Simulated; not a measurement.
# K on Pb(111): change of the work function, part 2 of 5

Aim: the work function of Pb(111) at several coverages of K (top site), and the dipole that each adsorbate carries.

Plane-wave DFT, LDA, built-in PAW (the session's first sound run).

So far, work function, upper face (eV): step 2 (the clean slab) 4.15.

## 3. Adsorbate added, k-mesh 4×4×1, coverage 0.111 ML

System of this step: KPb36 (K/Pb(111)). The cell holds 37 atoms: 36 Pb and 1 K. Its edges and angles: a = 10.501 Å, b = 10.501 Å, c = 29.970 Å, α = 90.0°, β = 90.0°, γ = 60.0°. Vacuum lies along c.

The clean slab as it ended is repeated in the plane and the adsorbate is set on one face; the cell's size fixes the coverage, and the k-mesh shrinks with it to keep the sampling density about even. Adsorbate and upper layers relax, since the dipole depends on the height.

The input, input.yaml:

```yaml
crystal:
  lattice:
    - [10.5005357007, 1.0e-10, 0.0]
    - [5.2502678503, 9.0937306702, 0.0]
    - [0.0, 0.0, 29.9699976598]
  atoms:
    - { symbol: Pb, position: [0.0, 0.0, 0.3003003237] }
    - { symbol: Pb, position: [0.1111111111, 0.1111111111, 0.3956584838] }
    - { symbol: Pb, position: [0.2222222222, 0.2222222222, 0.4889222805] }
    - { symbol: Pb, position: [0.0, 0.0, 0.5774273944] }
    - { symbol: Pb, position: [0.0, 0.3333333333, 0.3003003237] }
    - { symbol: Pb, position: [0.1111111111, 0.4444444444, 0.3956584838] }
    - { symbol: Pb, position: [0.2222222222, 0.5555555556, 0.4889222805] }
    - { symbol: Pb, position: [0.0, 0.3333333333, 0.5774273944] }
    - { symbol: Pb, position: [0.0, 0.6666666667, 0.3003003237] }
    - { symbol: Pb, position: [0.1111111111, 0.7777777778, 0.3956584838] }
    - { symbol: Pb, position: [0.2222222222, 0.8888888889, 0.4889222805] }
    - { symbol: Pb, position: [0.0, 0.6666666667, 0.5774273944] }
    - { symbol: Pb, position: [0.3333333333, 0.0, 0.3003003237] }
    - { symbol: Pb, position: [0.4444444444, 0.1111111111, 0.3956584838] }
    - { symbol: Pb, position: [0.5555555556, 0.2222222222, 0.4889222805] }
    - { symbol: Pb, position: [0.3333333333, 0.0, 0.5774273944] }
    - { symbol: Pb, position: [0.3333333333, 0.3333333333, 0.3003003237] }
    - { symbol: Pb, position: [0.4444444444, 0.4444444444, 0.3956584838] }
    - { symbol: Pb, position: [0.5555555556, 0.5555555556, 0.4889222805] }
    - { symbol: Pb, position: [0.3333333333, 0.3333333333, 0.5774273944] }
    - { symbol: Pb, position: [0.3333333333, 0.6666666667, 0.3003003237] }
    - { symbol: Pb, position: [0.4444444444, 0.7777777778, 0.3956584838] }
    - { symbol: Pb, position: [0.5555555556, 0.8888888889, 0.4889222805] }
    - { symbol: Pb, position: [0.3333333333, 0.6666666667, 0.5774273944] }
    - { symbol: Pb, position: [0.6666666667, 0.0, 0.3003003237] }
    - { symbol: Pb, position: [0.7777777778, 0.1111111111, 0.3956584838] }
    - { symbol: Pb, position: [0.8888888889, 0.2222222222, 0.4889222805] }
    - { symbol: Pb, position: [0.6666666667, 0.0, 0.5774273944] }
    - { symbol: Pb, position: [0.6666666667, 0.3333333333, 0.3003003237] }
    - { symbol: Pb, position: [0.7777777778, 0.4444444444, 0.3956584838] }
    - { symbol: Pb, position: [0.8888888889, 0.5555555556, 0.4889222805] }
    - { symbol: Pb, position: [0.6666666667, 0.3333333333, 0.5774273944] }
    - { symbol: Pb, position: [0.6666666667, 0.6666666667, 0.3003003237] }
    - { symbol: Pb, position: [0.7777777778, 0.7777777778, 0.3956584838] }
    - { symbol: Pb, position: [0.8888888889, 0.8888888889, 0.4889222805] }
    - { symbol: Pb, position: [0.6666666667, 0.6666666667, 0.5774273944] }
    - { symbol: K, position: [0.0, 0.0, 0.6996996763] }
kpoints:
  mp_grid: { grid: [4, 4, 1] }
hamiltonian:
  xc: lda
scf:
  occupations: { method: fermi_dirac, width: 0.1 }
  convergence: { dr2_threshold: 1.0e-08 }
efield:
  axis: 3
  dipole_correction: true
  ramp_position: 0.97
  ramp_width: 0.06
relax:
  f_tol: 0.02
  max_steps: 60
  constraints:
    - { sites: [0, 1, 4, 5, 8, 9, 12, 13, 16, 17, 20, 21, 24, 25, 28, 29, 32, 33] }
output:
  bader: true
  write_potential: true
  write_density: true
  volumetric_format: npy
```

Command:

```bash
dft run input.yaml --threads 4 --pin off --max-ram 12288MiB --backend cpu --events-out ev --progress --plain --runs-dir out
```

Numbers of over 12 decimals in the logs are rounded to 6 here.

What it wrote:

```text
[...]
Crystal: 37 atoms, lattice volume = 2861.806 Å³
Basis set: ecut = 420 eV, 56075 PW (Γ)
Bands: 308, of which v1, the nominal top of the filled ones, is band 257 counted from 1 (256 counted from 0)
Symmetry: 6 space group operations
[...]
k-points: 4 of 16 (time reversal used)
[...]
SCF iter   1: F=—  HF=-419176.439687 eV  |F-HF|=—  |Δ(HF+E_count)|=         —  Δρ=3.28e-3  dr2=6.03e-1  ethr=1.77e-3  p=1.115 e·Å  D=7.05e-2 V/Å  ΔV_dip=-2.11 eV  dr2_dipole=4.17e-2  V_vac-E_F(+/−)=1.99/4.10 eV  ⟨swp⟩=8.2  Hψ=5108  notcnv=0  defer=2
[...]
SCF iter   9: F=-419176.345268 eV  HF=-419176.345268 eV  |F-HF|=6.98e-10  |Δ(HF+E_count)|=   1.31e-8  Δρ=2.25e-7  dr2=3.95e-9  ethr=1.95e-12  p=1.158 e·Å  D=7.32e-2 V/Å  ΔV_dip=-2.20 eV  dr2_dipole=8.39e-10  V_vac-E_F(+/−)=1.88/4.08 eV  ⟨swp⟩=10.2  Hψ=8512  notcnv=0
SCF 1 converged in 9 iterations: F = -419176.345268 eV  dr2 = 3.95e-9
[...]
relax step   1: F+E_penalty+E_count = -419176.34526755 eV  Δ(F+E_penalty+E_count) = +0.000e0 eV  max|allowed force component| = 5.887e-1 eV/Å  Δτ_max = 0.0000 Å  (9 SCF iters, accepted)
[...]
SCF iter   9: F=-419176.438520 eV  HF=-419176.438520 eV  |F-HF|=2.33e-9  |Δ(HF+E_count)|=   1.07e-8  Δρ=2.06e-7  dr2=3.11e-9  ethr=1.95e-12  p=1.169 e·Å  D=7.39e-2 V/Å  ΔV_dip=-2.22 eV  dr2_dipole=7.31e-10  V_vac-E_F(+/−)=1.86/4.07 eV  ⟨swp⟩=9.8  Hψ=8605  notcnv=0
SCF 2 converged in 9 iterations: F = -419176.438520 eV  dr2 = 3.11e-9
relax step   2: F+E_penalty+E_count = -419176.43852014 eV  Δ(F+E_penalty+E_count) = -9.325e-2 eV  max|allowed force component| = 6.005e-1 eV/Å  Δτ_max = 0.1935 Å  (9 SCF iters, accepted)
SCF iter   1: F=—  HF=-419176.546737 eV  |F-HF|=—  |Δ(HF+E_count)|=         —  Δρ=5.85e-4  dr2=1.20e-2  ethr=2.70e-5  p=1.169 e·Å  D=7.39e-2 V/Å  ΔV_dip=-2.22 eV  dr2_dipole=1.35e-3  V_vac-E_F(+/−)=1.86/4.07 eV  ⟨swp⟩=7.2  Hψ=3769  notcnv=0  defer=8
[...]
SCF iter   8: F=-419176.550207 eV  HF=-419176.550207 eV  |F-HF|=5.82e-11  |Δ(HF+E_count)|=   9.37e-9  Δρ=1.53e-7  dr2=9.34e-10  ethr=1.95e-12  p=1.131 e·Å  D=7.15e-2 V/Å  ΔV_dip=-2.14 eV  dr2_dipole=3.22e-11  V_vac-E_F(+/−)=1.93/4.07 eV  ⟨swp⟩=10.0  Hψ=8512  notcnv=0
SCF 3 converged in 8 iterations: F = -419176.550207 eV  dr2 = 9.34e-10
relax step   3: F+E_penalty+E_count = -419176.55020655 eV  Δ(F+E_penalty+E_count) = -1.117e-1 eV  max|allowed force component| = 4.032e-1 eV/Å  Δτ_max = 0.1950 Å  (8 SCF iters, accepted)
[...]
relax step   4: F+E_penalty+E_count = -419176.60826877 eV  Δ(F+E_penalty+E_count) = -5.806e-2 eV  max|allowed force component| = 1.494e-1 eV/Å  Δτ_max = 0.1949 Å  (7 SCF iters, accepted)
[...]
relax step   5: F+E_penalty+E_count = -419176.63482690 eV  Δ(F+E_penalty+E_count) = -2.656e-2 eV  max|allowed force component| = 4.496e-2 eV/Å  Δτ_max = 0.2000 Å  (8 SCF iters, accepted)
SCF iter   1: F=—  HF=-419176.635751 eV  |F-HF|=—  |Δ(HF+E_count)|=         —  Δρ=1.25e-4  dr2=1.48e-3  ethr=1.35e-6  p=0.974 e·Å  D=6.16e-2 V/Å  ΔV_dip=-1.85 eV  dr2_dipole=2.68e-4  V_vac-E_F(+/−)=2.23/4.08 eV  ⟨swp⟩=4.5  Hψ=3064  notcnv=0  defer=19
[...]
SCF iter   6: F=-419176.636916 eV  HF=-419176.636916 eV  |F-HF|=6.17e-9  |Δ(HF+E_count)|=  2.33e-10  Δρ=3.47e-7  dr2=7.55e-9  ethr=1.95e-12  p=0.964 e·Å  D=6.10e-2 V/Å  ΔV_dip=-1.83 eV  dr2_dipole=1.89e-9  V_vac-E_F(+/−)=2.25/4.08 eV  ⟨swp⟩=10.8  Hψ=8886  notcnv=0
SCF 6 converged in 6 iterations: F = -419176.636916 eV  dr2 = 7.55e-9
relax step   6: F+E_penalty+E_count = -419176.63691649 eV  Δ(F+E_penalty+E_count) = -2.090e-3 eV  max|allowed force component| = 8.605e-3 eV/Å  Δτ_max = 0.0181 Å  (6 SCF iters, accepted)
NSCF: frozen V_eff on 4 k-points
[...]
SCF converged after 6 iterations
Free energy (F): -419176.636916 eV
[...]
Internal energy: -419176.066771 eV  (E = F + TS)
E sigma→0 (E₀):  -419176.351844 eV
Entropy (-TS):   -0.570146 eV (-15.409 meV/atom)
Fermi energy:    2.228861 eV
Dipole field:    D = 0.060977 V/Å  (p = 0.964366 e·Å, saw-weighted, corrected)
Work function:   Φ+ = 2.2487 eV   Φ− = 4.0761 eV
[...]
--- Forces (eV/Å), atoms counted from 1 ---
  atom   1  Pb     0.00000000     0.00000000     0.31295581
  atom   2  Pb     0.01294069     0.00747131    -0.30135862
  atom   3  Pb     0.00049285     0.00028455     0.00181737
  atom   4  Pb     0.00000000    -0.00000000    -0.00860471
  atom   5  Pb     0.01362493     0.00418231     0.29285735
  atom   6  Pb     0.00605011    -0.00349303    -0.26542289
  atom   7  Pb     0.00000000    -0.00056909     0.00181737
  atom   8  Pb     0.00266164    -0.00191406    -0.00045789
  atom   9  Pb     0.00319048    -0.01389069     0.29285735
  atom  10  Pb     0.00000000    -0.01494262    -0.30135862
  atom  11  Pb    -0.00509765     0.00294313     0.00414925
  atom  12  Pb     0.00298844    -0.00134802    -0.00045789
  atom  13  Pb     0.01043445     0.00970838     0.29285735
  atom  14  Pb    -0.00000000     0.00698607    -0.26542289
  atom  15  Pb    -0.00049285     0.00028455     0.00181737
  atom  16  Pb    -0.00032680     0.00326208    -0.00045789
  atom  17  Pb    -0.00000000     0.00000000     0.29031777
  atom  18  Pb    -0.00605011    -0.00349303    -0.26542289
  atom  19  Pb    -0.00052930    -0.00030559     0.00434809
  atom  20  Pb     0.00000000    -0.00000000     0.00085100
  atom  21  Pb    -0.00319048    -0.01389069     0.29285735
  atom  22  Pb     0.04848957    -0.02799546    -0.32753732
  atom  23  Pb    -0.00000000     0.00061118     0.00434809
  atom  24  Pb    -0.00298844    -0.00134802    -0.00045789
  atom  25  Pb    -0.01043445     0.00970838     0.29285735
  atom  26  Pb    -0.01294069     0.00747131    -0.30135862
  atom  27  Pb     0.00000000    -0.00588626     0.00414925
  atom  28  Pb     0.00032680     0.00326208    -0.00045789
  atom  29  Pb    -0.01362493     0.00418231     0.29285735
  atom  30  Pb    -0.00000000     0.05599093    -0.32753732
  atom  31  Pb     0.00052930    -0.00030559     0.00434809
  atom  32  Pb    -0.00266164    -0.00191406    -0.00045789
  atom  33  Pb    -0.00000000     0.00000000     0.30606306
  atom  34  Pb    -0.04848957    -0.02799546    -0.32753732
  atom  35  Pb     0.00509765     0.00294313     0.00414925
  atom  36  Pb     0.00000000    -0.00000000    -0.00402435
  atom  37  K     -0.00000000     0.00000000    -0.00116392
  max |Σ_I F_I| component: 1.22e-3 eV/Å
--- Band table (eV) ---
  k-point 0: bands = [... 253 lower, 1.6831, 1.6831, 1.7143, 1.7143, 1.7149, 1.9765, 1.9765, 2.0400, ... 47 higher]
  k-point 1: bands = [... 253 lower, 1.8165, 1.8469, 1.8568, 2.0889, 2.1220, 2.1293, 2.1807, 2.2143, ... 47 higher]
  k-point 2: bands = [... 253 lower, 1.9970, 2.6215, 2.6354, 2.7403, 2.7626, 2.8025, 2.8032, 2.8362, ... 47 higher]
  k-point 3: bands = [... 253 lower, 2.1443, 2.5600, 2.5927, 2.6221, 2.6373, 2.7904, 2.8775, 2.9898, ... 47 higher]
--- Relaxed structure (6 steps of the walk, 6 accepted, 0 SCFs on fresh bases) ---
  F+E_penalty+E_count = -419176.63691649 eV   max|allowed force component| = 8.605e-3 eV/Å
  atoms:
    - { symbol: Pb, position: [0.0, 0.0, 0.3003003237] }
    - { symbol: Pb, position: [0.111111, 0.111111, 0.3956584838] }
    - { symbol: Pb, position: [0.222290, 0.222290, 0.489753] }
    - { symbol: Pb, position: [0, 0, 0.567767] }
    - { symbol: Pb, position: [0.0, 0.333333, 0.3003003237] }
    - { symbol: Pb, position: [0.111111, 0.444444, 0.3956584838] }
    - { symbol: Pb, position: [0.222290, 0.555420, 0.489753] }
    - { symbol: Pb, position: [-0.000498529, 0.334131, 0.578552] }
    - { symbol: Pb, position: [0.0, 0.666667, 0.3003003237] }
    - { symbol: Pb, position: [0.111111, 0.777778, 0.3956584838] }
    - { symbol: Pb, position: [0.230423, 0.884788, 0.487460] }
    - { symbol: Pb, position: [-0.000498529, 0.666367, 0.578552] }
    - { symbol: Pb, position: [0.3333333333, 0.0, 0.3003003237] }
    - { symbol: Pb, position: [0.444444, 0.111111, 0.3956584838] }
    - { symbol: Pb, position: [0.555420, 0.222290, 0.489753] }
    - { symbol: Pb, position: [0.334131, -0.000498529, 0.578552] }
    - { symbol: Pb, position: [0.333333, 0.333333, 0.3003003237] }
    - { symbol: Pb, position: [0.444444, 0.444444, 0.3956584838] }
    - { symbol: Pb, position: [0.555738, 0.555738, 0.489509] }
    - { symbol: Pb, position: [0.333333, 0.333333, 0.578737] }
    - { symbol: Pb, position: [0.333333, 0.666667, 0.3003003237] }
    - { symbol: Pb, position: [0.4444444444, 0.777778, 0.3956584838] }
    - { symbol: Pb, position: [0.555738, 0.888524, 0.489509] }
    - { symbol: Pb, position: [0.334131, 0.666367, 0.578552] }
    - { symbol: Pb, position: [0.666667, 0, 0.3003003237] }
    - { symbol: Pb, position: [0.777778, 0.111111, 0.3956584838] }
    - { symbol: Pb, position: [0.884788, 0.230423, 0.487460] }
    - { symbol: Pb, position: [0.666367, -0.000498529, 0.578552] }
    - { symbol: Pb, position: [0.666667, 0.333333, 0.3003003237] }
    - { symbol: Pb, position: [0.7777777778, 0.444444, 0.3956584838] }
    - { symbol: Pb, position: [0.888524, 0.555738, 0.489509] }
    - { symbol: Pb, position: [0.666367, 0.334131, 0.578552] }
    - { symbol: Pb, position: [0.666667, 0.666667, 0.3003003237] }
    - { symbol: Pb, position: [0.777778, 0.777778, 0.3956584838] }
    - { symbol: Pb, position: [0.884788, 0.884788, 0.487460] }
    - { symbol: Pb, position: [0.666667, 0.666667, 0.578692] }
    - { symbol: K, position: [0, 0, 0.672960] }
--- Bader charges: 37 sites ---
  site symbol  charge [e]  shift [e]
     0     Pb      0.0027     0.0000
     1     Pb     -0.0021     0.0000
     2     Pb     -0.0020     0.0000
     3     Pb     -0.2244     0.0000
     4     Pb      0.0034     0.0000
     5     Pb      0.0027     0.0000
     6     Pb     -0.0020     0.0000
     7     Pb     -0.0881     0.0000
     8     Pb      0.0034     0.0000
     9     Pb     -0.0021     0.0000
    10     Pb      0.0103     0.0000
    11     Pb     -0.0881     0.0000
    12     Pb      0.0034     0.0000
    13     Pb      0.0027     0.0000
    14     Pb     -0.0020     0.0000
    15     Pb     -0.0881     0.0000
    16     Pb      0.0001     0.0000
    17     Pb      0.0028     0.0000
    18     Pb     -0.0029     0.0000
    19     Pb     -0.0352     0.0000
    20     Pb      0.0034     0.0000
    21     Pb      0.0020     0.0000
    22     Pb     -0.0029     0.0000
    23     Pb     -0.0881     0.0000
    24     Pb      0.0034     0.0000
    25     Pb     -0.0021     0.0000
    26     Pb      0.0103     0.0000
    27     Pb     -0.0881     0.0000
    28     Pb      0.0034     0.0000
    29     Pb      0.0020     0.0000
    30     Pb     -0.0029     0.0000
    31     Pb     -0.0881     0.0000
    32     Pb      0.0046     0.0000
    33     Pb      0.0020     0.0000
    34     Pb      0.0103     0.0000
    35     Pb     -0.0352     0.0000
    36      K      0.7716     0.0000
  estimated error of the sums over rays = 2.9e-4 e
```

Wall time 15 min (4 threads of Arm Neoverse V1, shared host); peak memory 8.1 GiB.

Relaxation path:

```
step  energy less that of the first step (eV)  largest force component (eV/Å)
   1                                   0.0000                          0.5887
   2                                  -0.0933                          0.6005
   3                                  -0.2049                          0.4032
   4                                  -0.2630                          0.1494
   5                                  -0.2896                          0.0450
   6                                  -0.2916                          0.0086
```

Forces are held to the 6 operations that the run works with; a distortion that breaks them can't arise in this run.

The atoms that moved most (Å):

```
atom      dx      dy      dz  length
 K37   0.000   0.000  -0.801   0.801
 Pb4   0.000   0.000  -0.290   0.290
Pb11   0.065  -0.037  -0.044   0.086
Pb27   0.000   0.075  -0.044   0.086
Pb35  -0.065  -0.037  -0.044   0.086
Pb20   0.000   0.000   0.039   0.039
Pb36   0.000   0.000   0.038   0.038
Pb28  -0.006  -0.005   0.034   0.034
```

The relaxed structure:

```
Pb K
1.0
    10.50054    0.00000    0.00000
     5.25027    9.09373    0.00000
     0.00000    0.00000   29.97000
Pb K
36 1
Direct
  0.00000 0.00000 0.30030
  0.11111 0.11111 0.39566
  0.22229 0.22229 0.48975
  0.00000 0.00000 0.56777
  0.00000 0.33333 0.30030
  0.11111 0.44444 0.39566
  0.22229 0.55542 0.48975
  0.99950 0.33413 0.57855
  0.00000 0.66667 0.30030
  0.11111 0.77778 0.39566
  0.23042 0.88479 0.48746
  0.99950 0.66637 0.57855
  0.33333 0.00000 0.30030
  0.44444 0.11111 0.39566
  0.55542 0.22229 0.48975
  0.33413 0.99950 0.57855
  0.33333 0.33333 0.30030
  0.44444 0.44444 0.39566
  0.55574 0.55574 0.48951
  0.33333 0.33333 0.57874
  0.33333 0.66667 0.30030
  0.44444 0.77778 0.39566
  0.55574 0.88852 0.48951
  0.33413 0.66637 0.57855
  0.66667 0.00000 0.30030
  0.77778 0.11111 0.39566
  0.88479 0.23042 0.48746
  0.66637 0.99950 0.57855
  0.66667 0.33333 0.30030
  0.77778 0.44444 0.39566
  0.88852 0.55574 0.48951
  0.66637 0.33413 0.57855
  0.66667 0.66667 0.30030
  0.77778 0.77778 0.39566
  0.88479 0.88479 0.48746
  0.66667 0.66667 0.57869
  0.00000 0.00000 0.67296
```

Numbers from this step:

```
energy at zero smearing        : -419176.3518 eV
work function, upper face      : 2.249 eV
work function, lower face      : 4.076 eV
dipole along the normal        : 0.9644 e·Å
step between the vacuum levels : -1.827 eV
```

Running mean over 2.858 Å of the planar mean; the ramp of the sawtooth is left out. The electron's electrostatic potential energy less the Fermi level by z:

```
z (Å)  electron's electrostatic potential energy less the Fermi level (eV)
    4                                                                 4.07
    5                                                                 4.06
    6                                                                 3.93
    7                                                                 2.26
    8                                                                -2.88
    9                                                                -5.06
   10                                                                -5.17
   11                                                                -5.20
   12                                                                -5.26
   13                                                                -5.57
   14                                                                -5.44
   15                                                                -5.57
   16                                                                -6.30
   17                                                                -5.41
   18                                                                -4.28
   19                                                               -0.118
   20                                                                 2.11
   21                                                                 1.99
   22                                                                 2.16
   23                                                                 2.24
   24                                                                 2.25
   25                                                                 2.25
   26                                                                 2.25
```

The relaxation took 6 steps and lowered the energy by 0.29 eV; the largest force on the free atoms ends at 0.0086 eV/Å.

The covered face has 2.25 eV, -1.90 eV against the clean one; the bare back face has moved by -0.05 eV, a measure of how thin the slab is.

[end of part 2 of 5]

[Logs are printed without paths, hosts, clocks, repeated set-up lines and the standing remarks that a program may print on its own settings, such as how far it seeks lower states.]

[Hosts, paths, dates, database ids (printed as entryN), source tags and the programs' standing remarks are cut or masked in the printed files.]

[Maps of the electrostatic potential energy from the program leave out the sawtooth potential of an applied field or a dipole correction, so their vacuum need not be flat; planar profiles and work functions include it.]
